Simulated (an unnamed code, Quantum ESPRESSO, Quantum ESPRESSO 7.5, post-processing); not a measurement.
## Thickness dependence of 2H-MoSe2

Aim: screening, gap and ionisation potential of 2H-MoSe2 against the number of layers.

Program: Quantum ESPRESSO 7.5. Level of theory: plane-wave DFT, PBEsol, GBRV ultrasoft pseudopotentials (geometry by the unnamed code with PAW datasets; geometry under PBE and PBE-D3(BJ)). Results are calculated unless marked as measured.

Most raw output is cut from this account.

## (1) Set-up

The cell holds 3 atoms: 2 Se and 1 Mo. Cell: a = 3.320 Å, b = 3.320 Å, c = 20.531 Å, α = 90.0°, β = 90.0°, γ = 120.0°. It derives from MoSe2. Vacuum lies along c.

Coordinates:

```cif
data_structure
_symmetry_space_group_name_H-M 'P 1'
_symmetry_Int_Tables_number 1
_cell_length_a 3.3200
_cell_length_b 3.3200
_cell_length_c 20.5311
_cell_angle_alpha 90.000
_cell_angle_beta 90.000
_cell_angle_gamma 120.000
_cell_volume 195.98
loop_
_atom_site_label
_atom_site_type_symbol
_atom_site_fract_x
_atom_site_fract_y
_atom_site_fract_z
_atom_site_occupancy
Se1 Se 0.33333 0.66667 0.41401 1
Mo2 Mo 0.00000 0.00000 0.50000 1
Se3 Se 0.33333 0.66667 0.58599 1
```

## (2) Geometry from the unnamed code, 1 layer

A relaxation in the unnamed code fixes the structure of this slab for the runs on it.

Contents of input.yaml:

```yaml
crystal:
  lattice:
    - [3.32, 0.0, 0.0]
    - [-1.66, 2.8752043406, 0.0]
    - [0.0, 0.0, 20.5310636736]
  atoms:
    - { symbol: Se, position: [0.3333333333, 0.6666666667, 0.4140068014] }
    - { symbol: Mo, position: [0.0, 0.0, 0.5] }
    - { symbol: Se, position: [0.3333333333, 0.6666666667, 0.5859931986] }
kpoints:
  mp_grid: { grid: [12, 12, 1] }
hamiltonian:
  xc: pbe
scf:
  occupations: { method: fermi_dirac, width: 0.05 }
  convergence: { dr2_threshold: 1.0e-08 }
efield:
  axis: 3
  dipole_correction: true
  ramp_position: 0.97
  ramp_width: 0.04
relax:
  f_tol: 0.01
  cell: { fix: [c, alpha, beta] }
output:
  write_potential: true
  write_density: true
  volumetric_format: npy
```

On the command line:

```bash
dft run input.yaml --threads 4 --pin off --max-ram 16384MiB --backend cpu --events-out ev --progress --plain --runs-dir out
```

Elapsed: 14 s, on 4 threads of Arm Neoverse V1, shared host; peak memory 0.52 GiB; 52 s of CPU time.

Step by step:

```tsv
step	energy less that of the first step (eV)	largest force component (eV/Å)	pressure (GPa)	volume (Å³)
1	0.0000	1.3571	-2.14	195.98
2	0.0225	1.7399	2.48	196.91
3	-0.1347	0.1963	-0.32	196.08
4	-0.1372	0.0288	0.05	195.92
5	-0.1372	0.0005	0.00	195.97
6*	-0.1372	0.0005	0.00	195.97
```

Relaxation steps marked * repeat the geometry before them on a plane-wave basis chosen anew for their cell, so energy and pressure can jump there. Relaxation step 2 was tried and not accepted.

```tsv
cell as run	before	after	change
a (Å)	3.320	3.320	-0.0 %
b (Å)	3.320	3.320	-0.0 %
```

The atoms that moved most (Å, along periodic axes as changes of fractional coordinates times the final cell, across vacuum about the mean position):

```tsv
atom	dx	dy	dz	length
Se3	0.000	0.000	-0.097	0.097
Se1	0.000	0.000	0.097	0.097
```

The relaxed structure:

```xyz
3
Lattice="3.3199 0.0000 0.0000 -1.6599 2.8751 0.0000 0.0000 0.0000 20.5311" Properties=species:S:1:pos:R:3
Se    0.0000    1.9167    8.5966
Mo    0.0000    0.0000   10.2655
Se    0.0000    1.9167   11.9345
```

This step gave:

```
free energy                                                      : -15896.2267 eV
Fermi energy                                                     : 0.7722 eV
gap by band count                                                : 1.449 eV
symmetry operations                                              : 6
dipole along the normal                                          : 6.10e-5 e·Å
vacuum level at the upper face over a Fermi level inside the gap : 4.595 eV
vacuum level at the lower face over a Fermi level inside the gap : 4.596 eV
```

## (3) Ground state, 1 layer: no field

The zero-field run is the reference. tefield and dipfield are on already, so that all runs share k-points and boundary.

Level of this step: plane-wave DFT, PBEsol, GBRV ultrasoft pseudopotentials (Quantum ESPRESSO 7.5).

Contents of n1.f0.in:

```
&control
  prefix = 'n1.f0'
  outdir = './out'
  pseudo_dir = './pseudo'
  calculation = 'scf'
  tprnfor = .true.
  tefield = .true.
  dipfield = .true.
/
&system
  ibrav = 0
  nat = 3
  ntyp = 2
  ecutwfc = 40
  ecutrho = 200
  occupations = 'smearing'
  smearing = 'fd'
  degauss = 0.004
  edir = 3
  emaxpos = 0.97
  eopreg = 0.04
  eamp = 0.0
  nbnd = 17
/
&electrons
  conv_thr = 1e-09
  mixing_beta = 0.4
  electron_maxstep = 120
  mixing_mode = 'plain'
/
ATOMIC_SPECIES
  Se  78.9710  se_pbesol_v1.uspp.F.UPF
  Mo  95.9500  mo_pbesol_v1.uspp.F.UPF
CELL_PARAMETERS angstrom
  3.31989393978371 0.00000000000000 -0.00000000000000
  -1.65994696989186 2.87511248972270 -0.00000000000000
  -0.00000000000000 -0.00000000000000 20.53106367360000
ATOMIC_POSITIONS crystal
  Se  0.333333333333 0.666666666667 0.418712281309
  Mo  0.000000000000 -0.000000000000 0.500000000199
  Se  0.333333333333 0.666666666667 0.581287718492
K_POINTS automatic
  12 12 1 0 0 0
```

On the command line:

```bash
OMP_NUM_THREADS=1 mpirun -n 4 pw.x -nk 4 -in n1.f0.in > n1.f0.out
```

Read from the output:

| Quantity | Value |
| --- | --- |
| free energy | -3076.2546 eV |
| Fermi energy | 0.1248 eV |
| dipole along the normal | 2.08e-5 e·Å |
| valence top, on the run's zero | -0.6005 eV |
| conduction bottom, on the run's zero | 0.8509 eV |
| gap by band count | 1.451 eV |

The run needed 11 iterations to bring the estimated error under 1e-09 Ry; the largest force on any atom, held or free, is 0.40 eV/Å.

## (4) Electrostatic potential, 1 layer

The vacuum level is read from the electrostatic potential (plot_num = 11), averaged over planes.

Contents of n1.f0.pot.in:

```
&inputpp
  prefix = 'n1.f0'
  outdir = './out'
  filplot = 'n1.f0.pot.dat'
  plot_num = 11
/
```

On the command line:

```bash
OMP_NUM_THREADS=1 mpirun -n 4 pp.x -in n1.f0.pot.in > n1.f0.pot.out
```

Read from the output:

| Property | Result |
| --- | --- |
| slope of the potential above | 4.84e-5 eV/Å |
| upper vacuum line continued to the top atoms, over the valence top | 5.390 eV |
| slope of the potential below | -3.28e-5 eV/Å |
| lower vacuum line continued to the bottom atoms, over the valence top | 5.390 eV |
| vacuum level at the upper face over the valence top of the mesh | 5.390 eV |
| vacuum level at the lower face over the valence top of the mesh | 5.390 eV |

Electrostatic potential energy of an electron, with the sawtooth; zero at the highest filled level of the SCF mesh. Potential energy, planar mean against z:

z (Å), potential energy, planar mean (eV) and a bar from the least value:
```
        0        5.4 ##############################
        1        5.4 ##############################
        2        5.4 ##############################
        3        5.4 ##############################
        4        5.4 ##############################
        5        5.4 ##############################
        6        5.4 ##############################
        7        4.9 #############################
        8       -3.6 ###################
        9      -10.2 ###########
       10      -19.8 
       11       -6.1 ################
       12      -15.5 #####
       13        3.2 ###########################
       14        5.3 ##############################
       15        5.4 ##############################
       16        5.4 ##############################
       17        5.4 ##############################
       18        5.4 ##############################
       19        5.4 ##############################
       20        5.4 ##############################
```

## (5) SCF with pw.x, 1 layer: field 0.1 V/Å

eamp is the field in Hartree atomic units (1 a.u. = 51.42 V/Å). With dipfield on, it is the field in the vacuum beside an isolated sheet. The run starts from the density of the one before.

n1.f1.in is the input of step 3 with these lines changed:

```diff
@@ -1,3 +1,3 @@
 &control
-  prefix = 'n1.f0'
+  prefix = 'n1.f1'
   outdir = './out'
@@ -21,3 +21,3 @@
   eopreg = 0.04
-  eamp = 0.0
+  eamp = 0.00194469
   nbnd = 17
@@ -29,2 +29,3 @@
   mixing_mode = 'plain'
+  startingpot = 'file'
 /
```

On the command line:

```bash
cp -r out/n1.f0.save out/n1.f1.save
OMP_NUM_THREADS=1 mpirun -n 4 pw.x -nk 4 -in n1.f1.in > n1.f1.out
```

This step gave:

* free energy: -3076.2561 eV
* Fermi energy: 0.1393 eV
* dipole along the normal: 0.02931 e·Å
* valence top, on the run's zero: -0.5860 eV
* conduction bottom, on the run's zero: 0.8654 eV

## (6) Potential by pp.x, 1 layer

Contents of n1.f1.pot.in:

```
&inputpp
  prefix = 'n1.f1'
  outdir = './out'
  filplot = 'n1.f1.pot.dat'
  plot_num = 11
/
```

On the command line:

```bash
OMP_NUM_THREADS=1 mpirun -n 4 pp.x -in n1.f1.pot.in > n1.f1.pot.out
```

Read from the output:

* slope of the potential above: 0.1000 eV/Å
* upper vacuum line continued to the top atoms, over the valence top: 5.280 eV
* slope of the potential below: 0.09996 eV/Å
* lower vacuum line continued to the bottom atoms, over the valence top: 5.502 eV

The slope in the vacuum is 0.100 eV/Å for an applied 0.10 V/Å, as it should be.

## (7) Band structure, 1 layer: no field

The density is frozen and the levels are solved along a path.

n1.f0.bands.in is the input of step 5 with these lines changed:

```diff
@@ -1,7 +1,6 @@
 &control
-  prefix = 'n1.f1'
+  prefix = 'n1.f0.bands'
   outdir = './out'
   pseudo_dir = './pseudo'
-  calculation = 'scf'
-  tprnfor = .true.
+  calculation = 'bands'
   tefield = .true.
@@ -21,3 +20,3 @@
   eopreg = 0.04
-  eamp = 0.00194469
+  eamp = 0.0
   nbnd = 17
@@ -25,7 +24,6 @@
 &electrons
-  conv_thr = 1e-09
+  conv_thr = 1e-07
   mixing_beta = 0.4
   electron_maxstep = 120
-  mixing_mode = 'plain'
-  startingpot = 'file'
+  mixing_mode = 'local-TF'
 /
@@ -42,3 +40,7 @@
   Se  0.333333333333 0.666666666667 0.581287718492
-K_POINTS automatic
-  12 12 1 0 0 0
+K_POINTS crystal_b
+4
+  0.0000000000 0.0000000000 0.0000000000 12
+  0.5000000000 0.0000000000 0.0000000000 12
+  0.3333333333 0.3333333333 0.0000000000 12
+  0.0000000000 0.0000000000 0.0000000000 1
```

On the command line:

```bash
cp -r out/n1.f0.save out/n1.f0.bands.save
cp out/n1.f0.xml out/n1.f0.bands.xml
OMP_NUM_THREADS=1 mpirun -n 4 pw.x -nk 4 -in n1.f0.bands.in > n1.f0.bands.out
```

Read from the output:

| Quantity | Value |
| --- | --- |
| dipole along the normal | 2.08e-5 e·Å |
| valence top, on the run's zero | -0.6005 eV |
| conduction bottom, on the run's zero | 0.8509 eV |

Band numbers count within the set of bands kept for display. Electronic bands along the path, in eV, zero at the highest filled level of the SCF mesh; v1 is the highest filled band, c1 the lowest empty one:

```tsv
point	v4	v3	v2	v1	c1	c2	c3	c4
Γ	-1.81	-1.15	-1.15	-0.25	2.83	2.83	3.08	3.08
halfway	-2.08	-1.40	-1.32	-0.78	1.83	2.24	2.50	3.63
M	-2.74	-1.86	-0.70	-0.67	1.88	2.29	3.50	4.01
halfway	-2.95	-2.28	-1.87	-0.25	1.81	2.57	3.05	3.95
K	-3.38	-2.92	-2.09	0.00	1.45	2.57	3.06	4.33
halfway	-2.89	-1.72	-0.99	-0.72	1.62	2.18	2.27	3.84
Γ	-1.81	-1.15	-1.15	-0.25	2.83	2.83	3.08	3.08
```

Along this path the valence top lies at K and the conduction bottom at K.

## (8) Polarisability from the dipole between 0 and 0.1 V/A, 1 layer

Read from the output:

```
change of slope in the vacuum : 0.09999 eV/Å
polarisability a cell         : 4.218 Å³
sheet polarisability 4πα/A    : 5.554 Å
```

Change of the potential energy, second field less first against z:

```tsv
z (Å)	change of the potential energy, second field less first (eV)
0.0	-0.374
0.5	-0.698
1.0	-0.648
1.5	-0.598
2.0	-0.548
2.5	-0.498
3.0	-0.448
3.5	-0.398
4.0	-0.348
4.5	-0.298
5.0	-0.248
5.5	-0.199
6.0	-0.150
6.5	-0.103
7.0	-0.0617
7.5	-0.0308
8.0	-0.0147
8.5	-0.00763
9.0	-0.00462
9.5	-0.00395
10.0	-0.00173
10.5	0.00152
11.0	0.00377
11.5	0.00436
12.0	0.00711
12.5	0.0139
13.0	0.0294
13.5	0.0599
14.0	0.101
14.5	0.148
15.0	0.197
15.5	0.247
16.0	0.296
16.5	0.346
17.0	0.396
17.5	0.446
18.0	0.496
18.5	0.546
19.0	0.596
19.5	0.646
20.0	0.542
```

## (9) Geometry from the unnamed code, 2 layers

Level of this step: plane-wave DFT, PBE-D3(BJ), unnamed-code PAW (unnamed code).

System of this step: 2H-MoSe2, 2 layers, AA' stacking. The cell holds 6 atoms: 4 Se and 2 Mo. Cell: a = 3.320 Å, b = 3.320 Å, c = 27.362 Å, α = 90.0°, β = 90.0°, γ = 120.0°. It derives from MoSe2. Vacuum lies along c.

input.yaml, the sections that differ from step 2:

```yaml
crystal:
  lattice:
    - [3.32, 0.0, 0.0]
    - [-1.66, 2.8752043406, 0.0]
    - [0.0, 0.0, 27.3621273471]
  atoms:
    - { symbol: Se, position: [0.3333333333, 0.6666666667, 0.3106483605] }
    - { symbol: Mo, position: [0.0, 0.0, 0.3751730158] }
    - { symbol: Se, position: [0.3333333333, 0.6666666667, 0.4396976712] }
    - { symbol: Se, position: [0.0, 0.0, 0.5603023288] }
    - { symbol: Mo, position: [0.3333333333, 0.6666666667, 0.6248269842] }
    - { symbol: Se, position: [0.0, 0.0, 0.6893516395] }
hamiltonian:
  xc: pbe
  dispersion: d3bj
# kpoints, scf, efield, relax, output: as in step 2
```

On the command line:

```bash
dft run input.yaml --threads 4 --pin off --max-ram 16384MiB --backend cpu --events-out ev --progress --plain --runs-dir out
```

The job ended after 46 s (4 threads; peak memory 0.72 GiB; 3 min of CPU time).

Step by step:

```tsv
step	energy less that of the first step (eV)	largest force component (eV/Å)	pressure (GPa)	volume (Å³)
1	0.0000	1.4818	-4.39	261.19
2	-0.0565	1.6719	3.54	254.95
3	-0.3534	0.2159	-0.49	253.85
4	-0.3653	0.1256	0.00	254.71
5	-0.3710	0.0087	0.02	254.80
6*	-0.3706	0.0086	0.02	254.80
```

Relaxation steps marked * repeat the geometry before them on a plane-wave basis chosen anew for their cell, so energy and pressure can jump there.

```tsv
cell as run	before	after	change
a (Å)	3.320	3.279	-1.2 %
b (Å)	3.320	3.279	-1.2 %
```

The atoms that moved most (Å, along periodic axes as changes of fractional coordinates times the final cell, across vacuum about the mean position):

```tsv
atom	dx	dy	dz	length
Se6	0.000	0.000	-0.325	0.325
Se1	0.000	0.000	0.325	0.325
Mo2	0.000	0.000	0.234	0.234
Mo5	0.000	0.000	-0.234	0.234
Se4	0.000	0.000	-0.143	0.143
Se3	0.000	0.000	0.143	0.143
```

The relaxed structure:

```xyz
6
Lattice="3.2791 0.0000 0.0000 -1.6396 2.8398 0.0000 0.0000 0.0000 27.3621" Properties=species:S:1:pos:R:3
Se    0.0000    1.8932    8.8246
Mo    0.0000    0.0000   10.4995
Se    0.0000    1.8932   12.1744
Se    0.0000    0.0000   15.1877
Mo    0.0000    1.8932   16.8626
Se    0.0000    0.0000   18.5375
```

This step gave:

```
free energy                                                      : -31794.8327 eV
Fermi energy                                                     : 3.723 eV
gap by band count                                                : 1.108 eV
dipole along the normal                                          : -5.72e-5 e·Å
vacuum level at the upper face over a Fermi level inside the gap : 4.518 eV
vacuum level at the lower face over a Fermi level inside the gap : 4.517 eV
```

## (10) Ground state, 2 layers: no field

Level of this step: plane-wave DFT, PBEsol, GBRV ultrasoft pseudopotentials (Quantum ESPRESSO 7.5).

Contents of n2.f0.in:

```
&control
  prefix = 'n2.f0'
  outdir = './out'
  pseudo_dir = './pseudo'
  calculation = 'scf'
  tprnfor = .true.
  tefield = .true.
  dipfield = .true.
/
&system
  ibrav = 0
  nat = 6
  ntyp = 2
  ecutwfc = 40
  ecutrho = 200
  occupations = 'smearing'
  smearing = 'fd'
  degauss = 0.004
  edir = 3
  emaxpos = 0.97
  eopreg = 0.04
  eamp = 0.0
  nbnd = 30
/
&electrons
  conv_thr = 1e-09
  mixing_beta = 0.4
  electron_maxstep = 120
  mixing_mode = 'plain'
/
ATOMIC_SPECIES
  Se  78.9710  se_pbesol_v1.uspp.F.UPF
  Mo  95.9500  mo_pbesol_v1.uspp.F.UPF
CELL_PARAMETERS angstrom
  3.27911517299603 0.00000000000000 0.00000000000000
  -1.63955758649802 2.83979704174957 0.00000000000000
  0.00000000000000 0.00000000000000 27.36212734710000
ATOMIC_POSITIONS crystal
  Se  0.333333333333 0.666666666667 0.322513137846
  Mo  -0.000000000000 -0.000000000000 0.383725336426
  Se  0.333333333333 0.666666666667 0.444937272683
  Se  0.000000000000 -0.000000000000 0.555062718234
  Mo  0.333333333333 0.666666666667 0.616274685888
  Se  -0.000000000000 -0.000000000000 0.677486848922
K_POINTS automatic
  12 12 1 0 0 0
```

On the command line:

```bash
OMP_NUM_THREADS=1 mpirun -n 4 pw.x -nk 4 -in n2.f0.in > n2.f0.out
```

Numbers from this step:

```
free energy                          : -6152.6018 eV
Fermi energy                         : 2.756 eV
dipole along the normal              : 0 e·Å
valence top, on the run's zero       : 2.263 eV
conduction bottom, on the run's zero : 3.342 eV
gap by band count                    : 1.079 eV
```

## (11) Electrostatic potential, 2 layers

Contents of n2.f0.pot.in:

```
&inputpp
  prefix = 'n2.f0'
  outdir = './out'
  filplot = 'n2.f0.pot.dat'
  plot_num = 11
/
```

On the command line:

```bash
OMP_NUM_THREADS=1 mpirun -n 4 pp.x -in n2.f0.pot.in > n2.f0.pot.out
```

Numbers from this step:

```
slope of the potential above                                          : 4.57e-5 eV/Å
upper vacuum line continued to the top atoms, over the valence top    : 5.085 eV
slope of the potential below                                          : -2.94e-5 eV/Å
lower vacuum line continued to the bottom atoms, over the valence top : 5.086 eV
vacuum level at the upper face over the valence top of the mesh       : 5.086 eV
vacuum level at the lower face over the valence top of the mesh       : 5.086 eV
```

## (12) Self-consistent run, 2 layers: field 0.1 V/Å

n2.f1.in is the input of step 10 with these lines changed:

```diff
@@ -1,3 +1,3 @@
 &control
-  prefix = 'n2.f0'
+  prefix = 'n2.f1'
   outdir = './out'
@@ -21,3 +21,3 @@
   eopreg = 0.04
-  eamp = 0.0
+  eamp = 0.00194469
   nbnd = 30
@@ -29,2 +29,3 @@
   mixing_mode = 'plain'
+  startingpot = 'file'
 /
```

On the command line:

```bash
cp -r out/n2.f0.save out/n2.f1.save
OMP_NUM_THREADS=1 mpirun -n 4 pw.x -nk 4 -in n2.f1.in > n2.f1.out
```

Read from the output:

```
free energy                          : -6152.6047 eV
Fermi energy                         : 2.771 eV
dipole along the normal              : 0.05798 e·Å
valence top, on the run's zero       : 2.280 eV
conduction bottom, on the run's zero : 3.355 eV
gap by band count                    : 1.075 eV
```

## (13) Electrostatic potential, 2 layers

Contents of n2.f1.pot.in:

```
&inputpp
  prefix = 'n2.f1'
  outdir = './out'
  filplot = 'n2.f1.pot.dat'
  plot_num = 11
/
```

On the command line:

```bash
OMP_NUM_THREADS=1 mpirun -n 4 pp.x -in n2.f1.pot.in > n2.f1.pot.out
```

This step gave:

* slope of the potential above: 0.1000 eV/Å
* upper vacuum line continued to the top atoms, over the valence top: 5.007 eV
* slope of the potential below: 0.09996 eV/Å
* lower vacuum line continued to the bottom atoms, over the valence top: 5.163 eV

The slope in the vacuum is 0.100 eV/Å for an applied 0.10 V/Å, as it should be.

## (14) Bands along a path, 2 layers: no field

n2.f0.bands.in is the input of step 12 with these lines changed:

```diff
@@ -1,7 +1,6 @@
 &control
-  prefix = 'n2.f1'
+  prefix = 'n2.f0.bands'
   outdir = './out'
   pseudo_dir = './pseudo'
-  calculation = 'scf'
-  tprnfor = .true.
+  calculation = 'bands'
   tefield = .true.
@@ -21,3 +20,3 @@
   eopreg = 0.04
-  eamp = 0.00194469
+  eamp = 0.0
   nbnd = 30
@@ -25,7 +24,6 @@
 &electrons
-  conv_thr = 1e-09
+  conv_thr = 1e-07
   mixing_beta = 0.4
   electron_maxstep = 120
-  mixing_mode = 'plain'
-  startingpot = 'file'
+  mixing_mode = 'local-TF'
 /
@@ -45,3 +43,7 @@
   Se  -0.000000000000 -0.000000000000 0.677486848922
-K_POINTS automatic
-  12 12 1 0 0 0
+K_POINTS crystal_b
+4
+  0.0000000000 0.0000000000 0.0000000000 12
+  0.5000000000 0.0000000000 0.0000000000 12
+  0.3333333333 0.3333333333 0.0000000000 12
+  0.0000000000 0.0000000000 0.0000000000 1
```

On the command line:

```bash
cp -r out/n2.f0.save out/n2.f0.bands.save
cp out/n2.f0.xml out/n2.f0.bands.xml
OMP_NUM_THREADS=1 mpirun -n 4 pw.x -nk 4 -in n2.f0.bands.in > n2.f0.bands.out
```

Numbers from this step:

```
dipole along the normal              : 0 e·Å
valence top, on the run's zero       : 2.263 eV
conduction bottom, on the run's zero : 3.331 eV
gap by band count                    : 1.068 eV
```

Band numbers count within the set of bands kept for display. The electronic bands at the labelled points (eV, zero at the highest filled level of the SCF mesh; v1 is the highest filled band, c1 the lowest empty one):

```tsv
point	v4	v3	v2	v1	c1	c2	c3	c4
Γ	-1.35	-1.35	-0.79	0.00	2.62	2.62	2.68	2.68
halfway	-1.59	-1.46	-1.15	-1.07	1.39	1.78	1.94	2.10
M	-1.06	-1.00	-0.95	-0.79	1.70	1.73	2.02	2.22
halfway	-2.37	-2.07	-0.59	-0.46	1.60	1.69	2.28	2.43
K	-2.39	-2.39	-0.35	-0.22	1.30	1.30	1.91	2.53
halfway	-1.33	-1.27	-1.02	-0.99	1.08	1.55	1.92	1.95
Γ	-1.35	-1.35	-0.79	0.00	2.62	2.62	2.68	2.68
```

Along this path the valence top lies at Γ and the conduction bottom between K and Γ.

[end of part 1 of 2]

[Logs are printed without paths, hosts, clocks, repeated set-up lines and the standing remarks that a program may print on its own settings, such as how far it seeks lower states.]

[Hosts, paths, dates, database ids (printed as entryN), source tags and the programs' standing remarks are cut or masked in the printed files.]

[Maps of the electrostatic potential energy from the unnamed code leave out the sawtooth potential of an applied field or a dipole correction, so their vacuum need not be flat; planar profiles and work functions include it.]
